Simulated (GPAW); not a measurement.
# A Ta chain with an O atom bridging one bond: converging a transmission

How do the numerical settings move the conductance of a Ta chain with an O atom bridging one bond?

Calculated with GPAW 26.7.0; GPAW LCAO, PAW setups; Landauer transmission from Green's functions with principal layers (ASE), zero bias.

Report form: the programs' logs are mostly left out.

## 1. The structure

The cell holds 15 atoms: 14 Ta and 1 O. Its edges and angles: a = 9.000 Å, b = 9.000 Å, c = 33.800 Å, α = 90.0°, β = 90.0°, γ = 90.0°. Regions: left lead, 7 atoms (7 Ta); channel, 1 atom (1 O); right lead, 7 atoms (7 Ta). Vacuum lies along a and b. The structure is stacked along c, and the current runs across the ab planes.

## 2. The reference run

All settings start at ordinary values; they are then varied in turn, with meshes following the cell where its length changes.

run.py reads:

```python
import json
import numpy as np
from ase import Atoms
from ase.transport.calculators import TransportCalculator
from gpaw import GPAW, FermiDirac
from gpaw.lcao.tools import get_lcao_hamiltonian
from scipy.linalg import eigh

# The junction with lead layers at both ends, along the third cell vector
device = Atoms(
    ['Ta', 'Ta', 'Ta', 'Ta', 'Ta', 'Ta', 'Ta', 'O', 'Ta', 'Ta', 'Ta', 'Ta', 'Ta', 'Ta', 'Ta'],
    positions=[
        [4.50000, 4.50000, 1.20000],
        [4.50000, 4.50000, 3.60000],
        [4.50000, 4.50000, 6.00000],
        [4.50000, 4.50000, 8.40000],
        [4.50000, 4.50000, 10.80000],
        [4.50000, 4.50000, 13.20000],
        [4.50000, 4.50000, 15.60000],
        [5.49224, 4.50000, 16.90000],
        [4.50000, 4.50000, 18.20000],
        [4.50000, 4.50000, 20.60000],
        [4.50000, 4.50000, 23.00000],
        [4.50000, 4.50000, 25.40000],
        [4.50000, 4.50000, 27.80000],
        [4.50000, 4.50000, 30.20000],
        [4.50000, 4.50000, 32.60000]],
    cell=[[9.0, 0.0, 0.0], [0.0, 9.0, 0.0], [0.0, 0.0, 33.8]],
    pbc=True)

# One principal layer of the lead: the first 5 atoms of the device
lead = Atoms(
    ['Ta', 'Ta', 'Ta', 'Ta', 'Ta'],
    positions=[
        [4.50000, 4.50000, 1.20000],
        [4.50000, 4.50000, 3.60000],
        [4.50000, 4.50000, 6.00000],
        [4.50000, 4.50000, 8.40000],
        [4.50000, 4.50000, 10.80000]],
    cell=[[9.0, 0.0, 0.0], [0.0, 9.0, 0.0], [0.0, 0.0, 12.0]],
    pbc=True)

settings = dict(mode='lcao', basis='dzp', xc='PBE', h=0.18,
                occupations=FermiDirac(0.1), maxiter=250,
                mixer=dict(beta=0.1, nmaxold=8, weight=100.0),
                convergence=dict(density=0.0001))
energies = np.arange(-3, 3 + 1e-9, 0.075)
eta = 0.0001
n1, n2 = 1, 1
# k and -k transmit alike, so half of the mesh across the current serves
mesh = [(i, j) for i in range(n1) for j in range(n2) if (i, j) <= (-i % n1, -j % n2)]
weights = np.array([1 if (i, j) == (-i % n1, -j % n2) else 2 for i, j in mesh]) / (n1 * n2)

# [... helper functions left out ...]
fermi_lead = ground_state(lead, (1, 1, 10), 'lead.txt')
fermi_device = ground_state(device, (1, 1, 3), 'device.txt')
# [... loop over the mesh left out, but for ...]
        # Shift the lead onto the potential of the device's first layer
        shift = ((H[:, 0, 0] - H0[:, 0, 0]) / S0[0, 0]).real.mean()
# [...]
kT = 8.617333e-5 * 300
bias = [0.1, 0.2, 0.5, 1.0, 1.5, 2.0]
# [... integrals and printing left out ...]
```

Run with:

```console
OMP_NUM_THREADS=1 OPENBLAS_NUM_THREADS=2 python run.py
```

Wall time 3.9 min (2 threads of Intel Xeon 6975P-C (Granite Rapids), shared host); peak memory 2 GiB.

Numbers from this step:

| Property | Result |
| --- | --- |
| conductance | 4.414 G₀ |
| largest coupling past the next principal layer | 9.06e-8 eV |
| largest misfit of the first principal layer | 0.04716 eV |
| shift that aligns the lead | 0.01069 eV |
| basis functions of the junction | 419 |
| basis functions of a principal layer | 145 |
| transmission at the Fermi level (one spin) | 4.442 |

One spin. The transmission, zone mean by energy, zero at the Fermi level:

energy (eV), transmission, zone mean and a bar:
```
    -3.00       0.73 ####
    -2.85       0.89 #####
    -2.70       0.98 ######
    -2.55       1.00 ######
    -2.33       0.96 #####
    -2.17       0.98 ######
    -2.02       0.99 ######
    -1.88       1.02 ######
    -1.73       1.79 ###########
    -1.57       1.35 ########
    -1.35       1.54 #########
    -1.20       1.68 ##########
    -1.05       1.82 ###########
    -0.90       1.97 ############
    -0.75       2.12 #############
    -0.60       2.29 ##############
    -0.38       2.67 #################
    -0.23       3.02 ###################
    -0.07       4.28 ###########################
     0.00       4.44 ############################
     0.07       4.51 #############################
     0.23       4.64 ##############################
     0.38       4.69 ##############################
     0.60       4.63 ##############################
     0.75       4.55 #############################
     0.90       4.39 ############################
     1.05       4.07 ##########################
     1.20       3.51 ######################
     1.35       2.15 #############
     1.57       1.96 ############
     1.73       1.69 ##########
     1.88       1.35 ########
     2.02       0.72 ####
     2.17       0.14 
     2.33       0.62 ###
     2.55       0.84 #####
     2.70       1.00 ######
     2.85       0.88 #####
     3.00       0.70 ####
```

Not self-consistent under bias; the bias window is split evenly. Table of current through one cell, from the zero-bias transmission by bias:

```csv
bias (V),"current through one cell, from the zero-bias transmission (mA)"
0.100,0.0341
0.200,0.0679
0.500,0.163
1.000,0.306
1.500,0.439
2.000,0.563
```

Couplings past the next layer reach 9.1e-8 eV, small enough to drop; the matrix elements of the cell's first layer differ from the bulk lead's by up to 0.047 eV. That layer keeps its own values in the calculation, and only beyond it is the lead taken as perfect. The Fermi levels of lead and junction count from different zeros of potential, one for each periodic cell; with both set to zero, the small remaining shift is what aligns them. Without spin-orbit coupling, which is large for these atoms, channel counts and T are those of the scalar-relativistic bands. By hand: G = 4.414 × 77.48 μS = 342 μS, a resistance of 2.92 kΩ; at 0.1 V a linear junction would pass 34.2 μA, and the integral over the bias window gives 34.1 μA.

## 3. Varying the periods in a principal layer

A principal layer must be long enough that orbitals couple only to the neighbouring layers.

run.py, as its differences from that of step 2:

```diff
@@ -30,5 +30,5 @@
 
-# One principal layer of the lead: the first 5 atoms of the device
+# One principal layer of the lead: the first 3 atoms of the device
 lead = Atoms(
-    ['Ta', 'Ta', 'Ta', 'Ta', 'Ta'],
+    ['Ta', 'Ta', 'Ta'],
     positions=[
@@ -36,6 +36,4 @@
         [4.50000, 4.50000, 3.60000],
-        [4.50000, 4.50000, 6.00000],
-        [4.50000, 4.50000, 8.40000],
-        [4.50000, 4.50000, 10.80000]],
-    cell=[[9.0, 0.0, 0.0], [0.0, 9.0, 0.0], [0.0, 0.0, 12.0]],
+        [4.50000, 4.50000, 6.00000]],
+    cell=[[9.0, 0.0, 0.0], [0.0, 9.0, 0.0], [0.0, 0.0, 7.2]],
     pbc=True)
@@ -54,3 +52,3 @@
 # [... helper functions left out ...]
-fermi_lead = ground_state(lead, (1, 1, 10), 'lead.txt')
+fermi_lead = ground_state(lead, (1, 1, 16), 'lead.txt')
 fermi_device = ground_state(device, (1, 1, 3), 'device.txt')
```

Wall time 3.7 min (2 threads); peak memory 2 GiB.

Numbers from this step:

```yaml
conductance: 4.597 G₀
largest_coupling_past_the_next_principal_layer: 0.04271 eV
largest_misfit_of_the_first_principal_layer: 0.04437 eV
shift_that_aligns_the_lead: 0.006071 eV
basis_functions_of_a_principal_layer: 87
transmission_at_the_fermi_level_one_spin: 4.623
```

One spin. Transmission, zone mean against energy, zero at the Fermi level:

energy (eV), transmission, zone mean and a bar:
```
  -3.0000       1.02 ######
  -2.7750       1.23 ########
  -2.4750       1.24 ########
  -2.2500       1.24 ########
  -2.0250       1.26 ########
  -1.7250       1.58 ##########
  -1.5000       1.74 ###########
  -1.2750       1.91 ############
  -0.9750       2.15 #############
  -0.8250       2.24 ##############
  -0.7500       2.21 ##############
  -0.5250       1.55 ##########
  -0.2250       3.22 ####################
   0.0000       4.62 ############################
   0.2250       4.82 ##############################
   0.3750       4.87 ##############################
   0.5250       4.83 ##############################
   0.7500       4.72 #############################
   0.9750       4.41 ###########################
   1.2750       3.28 ####################
   1.5000       2.22 ##############
   1.7250       1.83 ###########
   2.0250       0.87 #####
   2.2500       0.00 
   2.4750       0.74 #####
   2.7000       1.08 #######
   2.7750       1.04 ######
   3.0000       0.78 #####
```

Not self-consistent under bias; the bias window is split evenly. The current through one cell, from the zero-bias transmission by bias:

```csv
bias (V),"current through one cell, from the zero-bias transmission (mA)"
0.100,0.0356
0.200,0.0708
0.500,0.170
1.000,0.316
1.500,0.441
2.000,0.571
```

The conductance, 4.60 G₀, lies 4.2 % above that of the base run. Couplings past the next layer reach 0.043 eV, too large to drop without error; the matrix elements of the cell's first layer differ from the bulk lead's by up to 0.044 eV. That layer keeps its own values in the calculation, and only beyond it is the lead taken as perfect.

## 4. Periods in a principal layer

run.py, as its differences from that of step 3:

```diff
@@ -30,5 +30,5 @@
 
-# One principal layer of the lead: the first 3 atoms of the device
+# One principal layer of the lead: the first 4 atoms of the device
 lead = Atoms(
-    ['Ta', 'Ta', 'Ta'],
+    ['Ta', 'Ta', 'Ta', 'Ta'],
     positions=[
@@ -36,4 +36,5 @@
         [4.50000, 4.50000, 3.60000],
-        [4.50000, 4.50000, 6.00000]],
-    cell=[[9.0, 0.0, 0.0], [0.0, 9.0, 0.0], [0.0, 0.0, 7.2]],
+        [4.50000, 4.50000, 6.00000],
+        [4.50000, 4.50000, 8.40000]],
+    cell=[[9.0, 0.0, 0.0], [0.0, 9.0, 0.0], [0.0, 0.0, 9.6]],
     pbc=True)
@@ -52,3 +53,3 @@
 # [... helper functions left out ...]
-fermi_lead = ground_state(lead, (1, 1, 16), 'lead.txt')
+fermi_lead = ground_state(lead, (1, 1, 12), 'lead.txt')
 fermi_device = ground_state(device, (1, 1, 3), 'device.txt')
```

It took 3.5 min on 2 threads; peak memory 2 GiB.

This step gave:

```yaml
conductance: 4.411 G₀
largest_coupling_past_the_next_principal_layer: 4.75e-5 eV
largest_misfit_of_the_first_principal_layer: 0.04894 eV
shift_that_aligns_the_lead: 0.006145 eV
basis_functions_of_a_principal_layer: 116
transmission_at_the_fermi_level_one_spin: 4.436
```

One spin. The transmission, zone mean by energy, zero at the Fermi level:

energy (eV), transmission, zone mean and a bar:
```
    -3.00       0.73 ####
    -2.77       0.95 #####
    -2.55       1.00 ######
    -2.40       0.95 #####
    -2.17       0.98 ######
    -1.95       1.00 ######
    -1.73       2.07 #############
    -1.57       1.35 ########
    -1.35       1.54 #########
    -1.12       1.75 ###########
    -0.90       1.97 ############
    -0.75       2.12 #############
    -0.53       2.39 ###############
    -0.30       2.86 ##################
    -0.07       4.28 ###########################
     0.00       4.44 ############################
     0.07       4.51 #############################
     0.30       4.68 ##############################
     0.38       4.69 ##############################
     0.53       4.66 ##############################
     0.75       4.55 #############################
     0.90       4.38 ############################
     1.12       3.82 ########################
     1.35       2.12 #############
     1.57       1.96 ############
     1.73       1.69 ##########
     1.95       1.11 ######
     2.17       0.14 
     2.40       0.52 ##
     2.55       0.84 #####
     2.70       1.00 ######
     2.77       0.95 #####
     3.00       0.70 ####
```

Not self-consistent under bias; the bias window is split evenly. Current through one cell, from the zero-bias transmission against bias:

```csv
bias (V),"current through one cell, from the zero-bias transmission (mA)"
0.100,0.0341
0.200,0.0679
0.500,0.163
1.000,0.306
1.500,0.439
2.000,0.563
```

The conductance equals that of the base run to 0.2 %. Couplings past the next layer reach 4.7e-5 eV, small enough to drop; the matrix elements of the cell's first layer differ from the bulk lead's by up to 0.049 eV. That layer keeps its own values in the calculation, and only beyond it is the lead taken as perfect.

## 5. Varying the periods in a principal layer

run.py, as its differences from that of step 4:

```diff
@@ -30,5 +30,5 @@
 
-# One principal layer of the lead: the first 4 atoms of the device
+# One principal layer of the lead: the first 6 atoms of the device
 lead = Atoms(
-    ['Ta', 'Ta', 'Ta', 'Ta'],
+    ['Ta', 'Ta', 'Ta', 'Ta', 'Ta', 'Ta'],
     positions=[
@@ -37,4 +37,6 @@
         [4.50000, 4.50000, 6.00000],
-        [4.50000, 4.50000, 8.40000]],
-    cell=[[9.0, 0.0, 0.0], [0.0, 9.0, 0.0], [0.0, 0.0, 9.6]],
+        [4.50000, 4.50000, 8.40000],
+        [4.50000, 4.50000, 10.80000],
+        [4.50000, 4.50000, 13.20000]],
+    cell=[[9.0, 0.0, 0.0], [0.0, 9.0, 0.0], [0.0, 0.0, 14.4]],
     pbc=True)
@@ -53,3 +55,3 @@
 # [... helper functions left out ...]
-fermi_lead = ground_state(lead, (1, 1, 12), 'lead.txt')
+fermi_lead = ground_state(lead, (1, 1, 8), 'lead.txt')
 fermi_device = ground_state(device, (1, 1, 3), 'device.txt')
```

Elapsed: 3.9 min, on 2 threads; peak memory 2.1 GiB.

One spin. Table of transmission, zone mean by energy, zero at the Fermi level:

energy (eV), transmission, zone mean and a bar:
```
    -3.00       0.73 ####
    -2.85       0.89 #####
    -2.70       0.98 ######
    -2.55       1.00 ######
    -2.33       0.96 #####
    -2.17       0.98 ######
    -2.02       0.99 ######
    -1.88       1.01 ######
    -1.73       2.07 #############
    -1.57       1.35 ########
    -1.35       1.54 #########
    -1.20       1.68 ##########
    -1.05       1.82 ###########
    -0.90       1.97 ############
    -0.75       2.12 #############
    -0.60       2.29 ##############
    -0.38       2.67 #################
    -0.23       3.01 ###################
    -0.07       4.28 ###########################
     0.00       4.44 ############################
     0.07       4.51 #############################
     0.23       4.64 ##############################
     0.38       4.69 ##############################
     0.60       4.63 ##############################
     0.75       4.55 #############################
     0.90       4.38 ############################
     1.05       4.07 ##########################
     1.20       3.51 ######################
     1.35       2.12 #############
     1.57       1.96 ############
     1.73       1.69 ##########
     1.88       1.35 ########
     2.02       0.73 ####
     2.17       0.14 
     2.33       0.62 ###
     2.55       0.84 #####
     2.70       1.00 ######
     2.85       0.88 #####
     3.00       0.70 ####
```

The conductance equals that of the base run to 0.2 %. Couplings past the next layer reach 4.0e-15 eV, small enough to drop; the matrix elements of the cell's first layer differ from the bulk lead's by up to 0.19 eV. That layer keeps its own values in the calculation, and only beyond it is the lead taken as perfect.

## 6. Convergence in the periods in a principal layer

The runs and the base run on one axis.

This step: convergence of the conductance (GPAW 26.7.0).

Conductance against periods in a principal layer:

```csv
periods in a principal layer,conductance (G₀)
3.00,4.60
4.00,4.41
5.00,4.41
6.00,4.41
```

## 7. Lead periods between scatterer and principal layer, 11 atoms: buffer = 0

Lead periods next to the scatterer let its potential die away before the semi-infinite lead is joined.

This step: GPAW LCAO, PAW setups; Landauer transmission from Green's functions with principal layers (ASE), zero bias (GPAW 26.7.0).

System of this step: Ta chain with an O atom bridging one bond. The cell holds 11 atoms: 10 Ta and 1 O. Cell: a = 9.000 Å, b = 9.000 Å, c = 24.200 Å, α = 90.0°, β = 90.0°, γ = 90.0°. Regions: left lead, 5 atoms (5 Ta); channel, 1 atom (1 O); right lead, 5 atoms (5 Ta). Vacuum lies along a and b. The structure is stacked along c, and the current runs across the ab planes.

run.py, as its differences from that of step 5:

```diff
@@ -10,3 +10,3 @@
 device = Atoms(
-    ['Ta', 'Ta', 'Ta', 'Ta', 'Ta', 'Ta', 'Ta', 'O', 'Ta', 'Ta', 'Ta', 'Ta', 'Ta', 'Ta', 'Ta'],
+    ['Ta', 'Ta', 'Ta', 'Ta', 'Ta', 'O', 'Ta', 'Ta', 'Ta', 'Ta', 'Ta'],
     positions=[
@@ -17,18 +17,14 @@
         [4.50000, 4.50000, 10.80000],
-        [4.50000, 4.50000, 13.20000],
-        [4.50000, 4.50000, 15.60000],
-        [5.49224, 4.50000, 16.90000],
+        [5.49224, 4.50000, 12.10000],
+        [4.50000, 4.50000, 13.40000],
+        [4.50000, 4.50000, 15.80000],
         [4.50000, 4.50000, 18.20000],
         [4.50000, 4.50000, 20.60000],
-        [4.50000, 4.50000, 23.00000],
-        [4.50000, 4.50000, 25.40000],
-        [4.50000, 4.50000, 27.80000],
-        [4.50000, 4.50000, 30.20000],
-        [4.50000, 4.50000, 32.60000]],
-    cell=[[9.0, 0.0, 0.0], [0.0, 9.0, 0.0], [0.0, 0.0, 33.8]],
+        [4.50000, 4.50000, 23.00000]],
+    cell=[[9.0, 0.0, 0.0], [0.0, 9.0, 0.0], [0.0, 0.0, 24.2]],
     pbc=True)
 
-# One principal layer of the lead: the first 6 atoms of the device
+# One principal layer of the lead: the first 5 atoms of the device
 lead = Atoms(
-    ['Ta', 'Ta', 'Ta', 'Ta', 'Ta', 'Ta'],
+    ['Ta', 'Ta', 'Ta', 'Ta', 'Ta'],
     positions=[
@@ -38,5 +34,4 @@
         [4.50000, 4.50000, 8.40000],
-        [4.50000, 4.50000, 10.80000],
-        [4.50000, 4.50000, 13.20000]],
-    cell=[[9.0, 0.0, 0.0], [0.0, 9.0, 0.0], [0.0, 0.0, 14.4]],
+        [4.50000, 4.50000, 10.80000]],
+    cell=[[9.0, 0.0, 0.0], [0.0, 9.0, 0.0], [0.0, 0.0, 12.0]],
     pbc=True)
@@ -55,3 +50,3 @@
 # [... helper functions left out ...]
-fermi_lead = ground_state(lead, (1, 1, 8), 'lead.txt')
+fermi_lead = ground_state(lead, (1, 1, 10), 'lead.txt')
 fermi_device = ground_state(device, (1, 1, 3), 'device.txt')
```

Wall time 2 min (2 threads); peak memory 1.6 GiB.

Numbers from this step:

```yaml
conductance: 4.385 G₀
largest_coupling_past_the_next_principal_layer: 9.06e-8 eV
largest_misfit_of_the_first_principal_layer: 2.706 eV
shift_that_aligns_the_lead: 0.007991 eV
basis_functions_of_the_junction: 303
basis_functions_of_a_principal_layer: 145
transmission_at_the_fermi_level_one_spin: 4.399
```

One spin. The transmission, zone mean by energy, zero at the Fermi level:

```csv
energy (eV),"transmission, zone mean"
-3.00,0.753
-2.85,0.902
-2.70,0.980
-2.55,0.999
-2.33,0.969
-2.17,0.985
-2.02,0.993
-1.88,1.01
-1.73,1.67
-1.57,1.36
-1.35,1.55
-1.20,1.68
-1.05,1.81
-0.90,1.95
-0.75,2.11
-0.60,2.29
-0.38,2.67
-0.23,3.01
-0.07,4.23
0.00,4.40
0.07,4.52
0.23,4.62
0.38,4.66
0.45,4.66
0.60,4.64
0.75,4.54
0.90,4.35
1.05,4.06
1.20,3.61
1.35,2.16
1.57,1.94
1.73,1.71
1.88,1.35
2.02,0.702
2.17,0.141
2.33,0.610
2.55,0.852
2.70,0.996
2.85,0.866
3.00,0.691
```

Not self-consistent under bias; the bias window is split evenly. Table of current through one cell, from the zero-bias transmission by bias:

```csv
bias (V),"current through one cell, from the zero-bias transmission (mA)"
0.100,0.0339
0.200,0.0677
0.500,0.163
1.000,0.305
1.500,0.439
2.000,0.562
```

The conductance, 4.38 G₀, lies 0.7 % below that of the base run. Couplings past the next layer reach 9.1e-8 eV, small enough to drop; the matrix elements of the cell's first layer differ from the bulk lead's by up to 2.7 eV. That layer keeps its own values in the calculation, and only beyond it is the lead taken as perfect.

[end of part 1 of 3]

[Logs are printed without paths, hosts, clocks, repeated set-up lines and the standing remarks that a program may print on its own settings, such as how far it seeks lower states.]

[Hosts, paths, dates, database ids (printed as entryN), source tags and the programs' standing remarks are cut or masked in the printed files.]
